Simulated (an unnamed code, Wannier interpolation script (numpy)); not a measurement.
## Berry curvature and Hall response of 1T ReFI monolayer

Wanted: a Wannier model of 1T ReFI monolayer with spin–orbit coupling, checked against the run, and its Hall response.

Program: the unnamed code. Level of theory: PBE, plane waves, spinors with spin–orbit coupling; Wannier interpolation. Results are calculated unless marked as measured.

Report form: the programs' logs are mostly left out.

### Step 1. The starting structure

The cell holds 3 atoms: 1 Re, 1 F and 1 I. Its edges and angles: a = 3.416 Å, b = 3.416 Å, c = 15.940 Å, α = 90.0°, β = 90.0°, γ = 120.0°. own sheet built from covalent radii, 13 A of vacuum; start for a relaxation. Vacuum lies along c.

 

### Step 2. Coarse relaxation

The built sheet is only a guess, so atoms and in-plane cell are relaxed first, cheaply: no spin–orbit coupling and a coarse mesh. The height of the cell is held.

Input file input.yaml:

```yaml
crystal:
  lattice:
    - [3.41628, 0.0, 0.0]
    - [-1.70814, 2.958585, 0.0]
    - [0.0, 0.0, 15.94]
  atoms:
    - { symbol: Re, position: [0.0, 0.0, 0.52408409], spin: 2.0 }
    - { symbol: F, position: [0.33333333, 0.66666667, 0.58019621] }
    - { symbol: I, position: [0.66666667, 0.33333333, 0.3957197] }
magnetization:
  spin_polarized: true
kpoints:
  mp_grid: { grid: [6, 6, 1] }
scf:
  occupations: { method: fermi_dirac, width: 0.05 }
  max_iter: 100
  lower_state_search: "off"
hamiltonian:
  xc: pbe
  pseudopotentials: { kind: paw, paw: { folder: soft_1 } }
relax:
  adjacent_minimum: "off"
  f_tol: 0.05
  max_steps: 40
  cell: { fix: [c, alpha, beta] }
```

On the command line:

```sh
$ dft run input.yaml --threads 4 --pin off --max-ram 10240MiB --backend cpu --events-out ev --progress --plain --runs-dir out
```

Wall time 24 s (4 threads of Intel Xeon Platinum 8488C (Sapphire Rapids), shared host); peak memory 0.51 GiB.

Step by step:

| step | energy less that of the first step (eV) | largest force component (eV/Å) | pressure (GPa) | volume (Å³) |
| --- | --- | --- | --- | --- |
| 1 | 0.0000 | 2.9675 | 0.34 | 161.11 |
| 2 | -0.4946 | 0.8610 | 1.77 | 155.24 |
| 3 | -0.5084 | 0.6088 | -1.74 | 158.91 |
| 4 | -0.5551 | 0.1126 | 0.20 | 156.68 |
| 5 | -0.5571 | 0.0780 | 0.06 | 157.31 |
| 6 | -0.6067 | 0.7039 | -0.26 | 162.74 |
| 7 | -0.3983 | 4.0367 | 1.32 | 178.50 |
| 8 | -0.6839 | 0.7306 | -0.41 | 170.36 |
| 9 | -0.7224 | 0.7223 | 0.21 | 178.33 |
| 10 | -0.7354 | 0.1111 | 0.10 | 178.08 |
| 11 | -0.7369 | 0.0155 | -0.02 | 179.92 |
| 12* | -0.7504 | 0.0180 | 0.10 | 179.92 |
| 13 | -0.7512 | 0.0072 | 0.01 | 181.95 |
| 14* | -0.7519 | 0.0075 | 0.01 | 181.95 |

Relaxation steps marked * repeat the geometry before them on a plane-wave basis chosen anew for their cell, so energy and pressure can jump there. Relaxation step 7 was tried and not accepted.

The run keeps the 6 symmetry operations that it works with, so distortions that break them were not tested.

| cell as run | before | after | change |
| --- | --- | --- | --- |
| a (Å) | 3.416 | 3.630 | +6.3 % |
| b (Å) | 3.416 | 3.630 | +6.3 % |

The atoms that moved most (Å, along periodic axes as changes of fractional coordinates times the final cell, across vacuum about the mean position):

| atom | dx | dy | dz | length |
| --- | --- | --- | --- | --- |
| Re1 | 0.000 | 0.000 | -0.302 | 0.302 |
| I3 | 0.000 | 0.000 | 0.268 | 0.268 |
| F2 | 0.000 | 0.000 | 0.035 | 0.035 |

The relaxed structure:

```cif
data_structure
_symmetry_space_group_name_H-M 'P 1'
_symmetry_Int_Tables_number 1
_cell_length_a 3.6305
_cell_length_b 3.6305
_cell_length_c 15.9400
_cell_angle_alpha 90.000
_cell_angle_beta 90.000
_cell_angle_gamma 120.000
_cell_volume 181.95
loop_
_atom_site_label
_atom_site_type_symbol
_atom_site_fract_x
_atom_site_fract_y
_atom_site_fract_z
_atom_site_occupancy
Re1 Re 0.00000 0.00000 0.50511 1
F2 F 0.33333 0.66667 0.58237 1
I3 I 0.66667 0.33333 0.41252 1
```

### Step 3. Relaxation

A finer mesh and a tighter force limit carry the relaxation on; a new start also renews the basis for the changed cell.

input.yaml, the sections that differ from step 2:

```yaml
crystal:
  lattice:
    - [3.6304801615, 0.0, 0.0]
    - [-1.8152400808, 3.1440880478, 0.0]
    - [0.0, 0.0, 15.94]
  atoms:
    - { symbol: Re, position: [0.0, 0.0, 0.5051083371], spin: 2.0 }
    - { symbol: F, position: [0.3333333333, 0.6666666667, 0.5823707999] }
    - { symbol: I, position: [0.6666666667, 0.3333333333, 0.412520863] }
kpoints:
  mp_grid: { grid: [8, 8, 1] }
relax:
  adjacent_minimum: "off"
  f_tol: 0.01
  max_steps: 60
  cell: { fix: [c, alpha, beta] }
# magnetization, scf, hamiltonian: as in step 2
```

Run time: 11 s. Hardware: 4 threads; peak memory 0.54 GiB.

Relaxation path:

| step | energy less that of the first step (eV) | largest force component (eV/Å) | pressure (GPa) | volume (Å³) |
| --- | --- | --- | --- | --- |
| 1 | 0.0000 | 0.2024 | 0.27 | 181.95 |
| 2 | -0.0193 | 0.1001 | 0.23 | 188.92 |
| 3 | -0.0168 | 0.3031 | -0.32 | 190.18 |
| 4 | -0.0203 | 0.0173 | 0.04 | 189.38 |
| 5 | -0.0203 | 0.0002 | -0.01 | 189.72 |
| 6* | -0.0235 | 0.0010 | 0.02 | 189.72 |

Relaxation steps marked * repeat the geometry before them on a plane-wave basis chosen anew for their cell, so energy and pressure can jump there. Relaxation step 3 was tried and not accepted.

The run keeps the 6 symmetry operations that it works with, so distortions that break them were not tested.

| cell as run | before | after | change |
| --- | --- | --- | --- |
| a (Å) | 3.630 | 3.707 | +2.1 % |
| b (Å) | 3.630 | 3.707 | +2.1 % |

The atoms that moved most (Å, along periodic axes as changes of fractional coordinates times the final cell, across vacuum about the mean position):

| atom | dx | dy | dz | length |
| --- | --- | --- | --- | --- |
| F2 | 0.000 | 0.000 | -0.081 | 0.081 |
| I3 | 0.000 | 0.000 | 0.062 | 0.062 |
| Re1 | 0.000 | 0.000 | 0.020 | 0.020 |

Final coordinates:

```cif
data_structure
_symmetry_space_group_name_H-M 'P 1'
_symmetry_Int_Tables_number 1
_cell_length_a 3.7072
_cell_length_b 3.7072
_cell_length_c 15.9400
_cell_angle_alpha 90.000
_cell_angle_beta 90.000
_cell_angle_gamma 120.000
_cell_volume 189.72
loop_
_atom_site_label
_atom_site_type_symbol
_atom_site_fract_x
_atom_site_fract_y
_atom_site_fract_z
_atom_site_occupancy
Re1 Re 0.00000 0.00000 0.50635 1
F2 F 0.33333 0.66667 0.57726 1
I3 I 0.66667 0.33333 0.41639 1
```

The net moment goes from 0.00 to 1.00 μB between the two meshes, so the state isn't converged in the mesh.

The relaxations use PAW potentials, the runs below norm-conserving ones.

### Step 4. Self-consistent run

Without spin–orbit coupling the anomalous Hall conductivity of a collinear magnet vanishes, so the run uses two-component states. It also sets the energy scale for the windows of the Wannier step. With the coupling on, the direction of the moments lowers the symmetry and decides which components may be finite. A path through the zone is solved too, as a test for the model.

Starting order: parallel moments, majority spin along (0.00, 0.00, 1.00).

Input file input.yaml:

```yaml
crystal:
  lattice:
    - [3.7071820553, 0.0, 0.0]
    - [-1.8535910277, 3.2105138364, 0.0]
    - [0.0, 0.0, 15.94]
  atoms:
    - { symbol: Re, position: [0.0, 0.0, 0.5063481725], spin: 2.0, spin_axis: [0.0, 0.0, 1.0] }
    - { symbol: F, position: [0.3333333333, 0.6666666667, 0.5772627362] }
    - { symbol: I, position: [0.6666666667, 0.3333333333, 0.4163890913] }
kpoints:
  mp_grid: { grid: [7, 7, 1] }
  band_path:
    path:
      - [0.0, 0.0, 0.0]
      - [0.5, 0.0, 0.0]
      - [0.3333333333, 0.3333333333, 0.0]
      - [0.0, 0.0, 0.0]
    npoints: 15
scf:
  occupations: { method: fermi_dirac, width: 0.05 }
  n_extra_bands: 9
  max_iter: 120
  lower_state_search: "off"
hamiltonian:
  xc: pbe
  pseudopotentials: { kind: nc_fr }
magnetization:
  noncollinear: true
  spin_orbit: true
basis:
  ecutwfc: 910.0
output:
  write_bands: true
  eigenvalues: true
checkpoint:
  write: ck
```

Elapsed: 66 s, on 4 threads; peak memory 2 GiB.

Numbers from this step:

```yaml
fermi_energy: 0.6650 eV
magnetization: 0.8368 μB
```

Spin moment about the atom, smooth weight 0.5 Å wide by atom:

| atom | x (μB) | y (μB) | z (μB) | size |
| --- | --- | --- | --- | --- |
| Re1 | 0.000 | 0.000 | 0.593 | 0.593 |
| F2 | 0.000 | 0.000 | 0.049 | 0.049 |
| I3 | 0.000 | 0.000 | 0.011 | 0.011 |

The run ends ferromagnetic, in the typed pattern.

The cutoff lies under the one recommended for these potentials, to save time; total energies need not be converged at it.

### Step 5. Topological invariants

The run restarts from the converged density, follows the filled states over planes of the zone, and reads parities where the symmetry of the state allows it.

input.yaml, the sections that differ from step 4:

```yaml
kpoints:
  mp_grid: { grid: [7, 7, 1] }
checkpoint:
  read: ck
output:
  topological_invariants: true
# crystal, scf, hamiltonian, magnetization, basis: as in step 4
```

It took 57 s on 4 threads; peak memory 4 GiB.

Planes of the zone:

| normal | place | result |
| --- | --- | --- |
| b3 | centre | Chern number 2 |

A finite Chern number means a quantised Hall conductance where the Fermi energy lies in the gap. But these bands overlap the next ones in energy by 0.44 eV, so the system conducts: the index belongs to the lowest 29 bands, and no quantised response follows.

### Step 6. The Wannier set

The dense sums are done on a tight-binding model made from this coarse mesh. The frozen window covers the Fermi energy, where the model has to be best; the outer window reaches high to give the trial orbitals states to project on.

Trial orbitals: Re 6s, Re 5d, F 2s, F 2p, I 5s and I 5p (28 spinor functions). The windows are counted from the Fermi energy of the run before: outer to 10.0 eV above it, frozen to 1.9 eV.

input.yaml, the sections that differ from step 5:

```yaml
checkpoint:
  read: ck
  post_process_only: true
output:
  wannier:
    kmesh: [4, 4, 1]
    projections:
      - { species: Re, l: s, shell: 6 }
      - { species: Re, l: d, shell: 5 }
      - { species: F, l: s, shell: 2 }
      - { species: F, l: p, shell: 2 }
      - { species: I, l: s, shell: 5 }
      - { species: I, l: p, shell: 5 }
    seedname: w
    disentanglement:
      window: [-23.15, 10.66]
      frozen_window: [-23.15, 2.56]
      conv_tol: 1.0e-07
      mix: 1.0
    minimise: true
    stability_check: false
    conv_tol: 1.0e-05
    max_iter: 1500
    write_tb: true
    ahc: { kmesh: [16, 16, 1], sigma_tolerance_s_per_cm: 50.0 }
# crystal, kpoints, scf, hamiltonian, magnetization, basis: as in step 5
```

The job ended after 40 s (4 threads; peak memory 1.7 GiB; 2.6 min of CPU time).

Numbers from this step:

| Property | Result |
| --- | --- |
| gauge-invariant spread | 31.26 Å² |
| total spread | 36.93 Å² |
| line searches of the spread | 894 |
| subspace iterations | 40 |

w.ahc.toml

```text
mesh = [16, 16, 1]
sigma_tolerance_s_per_cm = 50.0
# the errors of sigma are of its sum over the zone: they say nothing of the Wannier model that is summed
dis_n_iter = 40
dis_converged = true
minimise_n_iter = 894
minimise_converged = true
minimise_end = "settled"
b_vectors_match_mmn = true
fermi_source = "both-meshes"

[[fermi]]
fermi_ev = 0.6649
sigma_source = "wannier-interpolation"
sigma_s_per_cm = [0.1864, 0.1766, -203.5542]

[fermi.scan]
fermi_ev = 0.6649
bz_sum = "stratified"
sigma_s_per_cm = [0.1864, 0.1766, -203.5542]
sigma_error_s_per_cm = [0.2329, 0.1695, 4.2301]
stratified_sigma_s_per_cm = [0.1864, 0.1766, -203.5542]
stratified_standard_error_s_per_cm = [0.2329, 0.1695, 4.2301]
near_crossing_error_s_per_cm = 4.4995
filled_states_min_max = [20, 22]
cells_refined = 0

[fermi.scan.terms_ang2]
omega_bar = [0.0004, -0.0014, 0.0951]
d_a = [-0.0018, 0.0000, -0.0814]
d_d = [0.0000, 0.0000, 1.5727]
```

The run warns that some states missed the solver's threshold; the test on the path below shows whether that reached the model.

### Step 7. Berry-phase sums

The Berry curvature peaks sharply where spin–orbit coupling splits states near the Fermi energy, so the sum is repeated on finer meshes, and a temperature smooths the occupation step.

A script picks the subspace from the projections, lowers the spread by a short descent, and takes spin and orbital operators from the orthonormalised projections. Pairs of states closer than 0.02 eV are damped in the spin and orbital sums (the key broadening serves the optics alone). Meshes are rounded to multiples of the Wannier mesh, and the results are averaged over the point group, which imposes its zeros and equalities. The tops of the windows are set anew from the energies on the Wannier mesh. The cell holds 15.9 Å along the normal, vacuum included. Logs give S/cm of that cell; tables and results give the sheet's conductance, and components with a current or field along the normal have no meaning. The axis is that of the majority spin, which the programs print as a positive magnetization.

Input file berry.in:

```
seed = w
model = projections
fermi_energy = 0.66497
temperature = 300
threads = 4
electrons = 21
moments = 0.000 -0.000 0.593  0.000 -0.000 0.049  0.000 0.000 0.011
meshes = 52 52 1  108 108 1  164 164 1
reduce_mesh = true
outer_window = -23.15 10.28
frozen_window = -23.15 2.91
subspace_iterations = 15
spread_steps = 150
start = atomic
broadening = 0.2
plane = -0.5 -0.5 -0.0  1 0 0  0 1 0
plane_points = 61
node_window = 0.2
node_mesh = 14
tight_binding_limit = true
bands_file = bands.tsv
path = 0 0 0  0.5 0 0  0.33333333 0.33333333 0  0 0 0
check_window = 1.5
```

On the command line:

```sh
$ python berry.py berry.in
```

Run time: 9.9 s. Hardware: 4 threads; peak memory 0.13 GiB; 24 s of CPU time.

The model follows the run's bands within 1.5 eV of the Fermi energy to 18 meV r.m.s. and 96 meV at worst, inside the 50 and 400 meV that were set as limits.

Wannier model against the run's bands. The electronic bands at the labelled points (eV, zero at the Fermi level of the self-consistent run; # counts the bands kept):

| point | #10 | #11 | #12 | #13 | #14 | #15 | #16 | #17 |
| --- | --- | --- | --- | --- | --- | --- | --- | --- |
| Γ | -1.37 | -1.17 | -0.90 | -0.61 | -0.31 | 1.46 | 1.59 | 1.96 |
| 0.47 of the way | -1.17 | -0.94 | -0.67 | -0.24 | 0.00 | 0.90 | 1.29 | 1.89 |
| M | -1.37 | -0.56 | -0.28 | 0.16 | 0.43 | 1.39 | 1.68 | 1.93 |
| 0.53 of the way | -0.87 | -0.75 | -0.46 | -0.04 | 0.53 | 1.16 | 1.23 | 2.06 |
| K | -0.93 | -0.90 | -0.33 | -0.06 | 0.30 | 0.94 | 1.08 | 2.31 |
| 0.47 of the way | -1.21 | -0.63 | -0.51 | -0.32 | 0.19 | 1.00 | 1.42 | 1.47 |
| Γ | -1.37 | -1.17 | -0.90 | -0.61 | -0.31 | 1.46 | 1.59 | 1.96 |

The same for DFT:

| point | #10 | #11 | #12 | #13 | #14 | #15 | #16 | #17 |
| --- | --- | --- | --- | --- | --- | --- | --- | --- |
| Γ | -1.37 | -1.17 | -0.90 | -0.61 | -0.31 | 1.46 | 1.59 | 1.96 |
| M | -1.37 | -0.56 | -0.28 | 0.16 | 0.43 | 1.39 | 1.68 | 1.93 |
| K | -0.94 | -0.93 | -0.33 | -0.10 | 0.26 | 0.96 | 1.09 | 2.46 |
| Γ | -1.37 | -1.17 | -0.90 | -0.61 | -0.31 | 1.46 | 1.59 | 1.96 |

On the meshes from coarse to fine the Hall conductance at 300 K reads -0.959, -0.962 and -0.961 e²/h. The last step changes it by under 1 %, so at the Fermi energy the sum has settled for this model.

On the meshes from coarse to fine the spin Hall component z:xy at 300 K reads -0.532, -0.533 and -0.533 (hbar/e) e²/h. The last step changes it by under 1 %, so at the Fermi energy the sum has settled for this model.

T = 300 K, mesh [164, 164, 1]. Anomalous Hall conductivity, xy against shift of the Fermi energy, zero at the neutral filling:

shift of the Fermi energy (eV), anomalous Hall conductivity, xy (e²/h) and a bar from the least value:
```
    -1.50       0.12 ########################
    -1.40       0.27 ##########################
    -1.35       0.20 #########################
    -1.25      -0.51 #############
    -1.20      -1.04 ####
    -1.10      -1.26 
    -1.00      -0.25 ##################
    -0.95      -0.34 ################
    -0.85      -0.58 ############
    -0.75      -1.04 ####
    -0.70      -0.83 ########
    -0.60      -0.98 #####
    -0.55      -1.28 
    -0.45      -1.17 ##
    -0.35      -0.12 ####################
    -0.30      -0.05 #####################
    -0.20      -0.58 ############
    -0.10      -1.06 ####
    -0.05      -1.15 ##
     0.00      -0.96 #####
     0.05      -0.66 ###########
     0.10      -0.35 ################
     0.20       0.05 #######################
     0.30       0.04 #######################
     0.35       0.07 #######################
     0.45       0.09 #######################
     0.55       0.03 ######################
     0.60       0.00 ######################
     0.70      -0.01 ######################
     0.75      -0.01 ######################
     0.85       0.00 ######################
     0.95       0.07 #######################
     1.00       0.09 #######################
     1.10      -0.41 ###############
     1.20      -0.18 ###################
     1.25      -0.03 #####################
     1.35       0.23 ##########################
     1.40       0.47 ##############################
     1.50       0.41 #############################
```

(Continued in part 2 of 2.)

[Logs and program files are shortened in this print: banners, set-up blocks, solver, clock and traceback lines can be left out without a mark of their own.]

[Logs are printed without paths, hosts, clocks, repeated set-up lines and the standing remarks that a program may print on its own settings, such as how far it seeks lower states.]

[Hosts, paths, dates, database ids (printed as entryN), source tags and the programs' standing remarks are cut or masked in the printed files.]

[Where a cell is said to come from a database of computed structures, the database is the Materials Project.]

[Lattice constants of own cells that a recipe calls measured were typed without a cited source.]
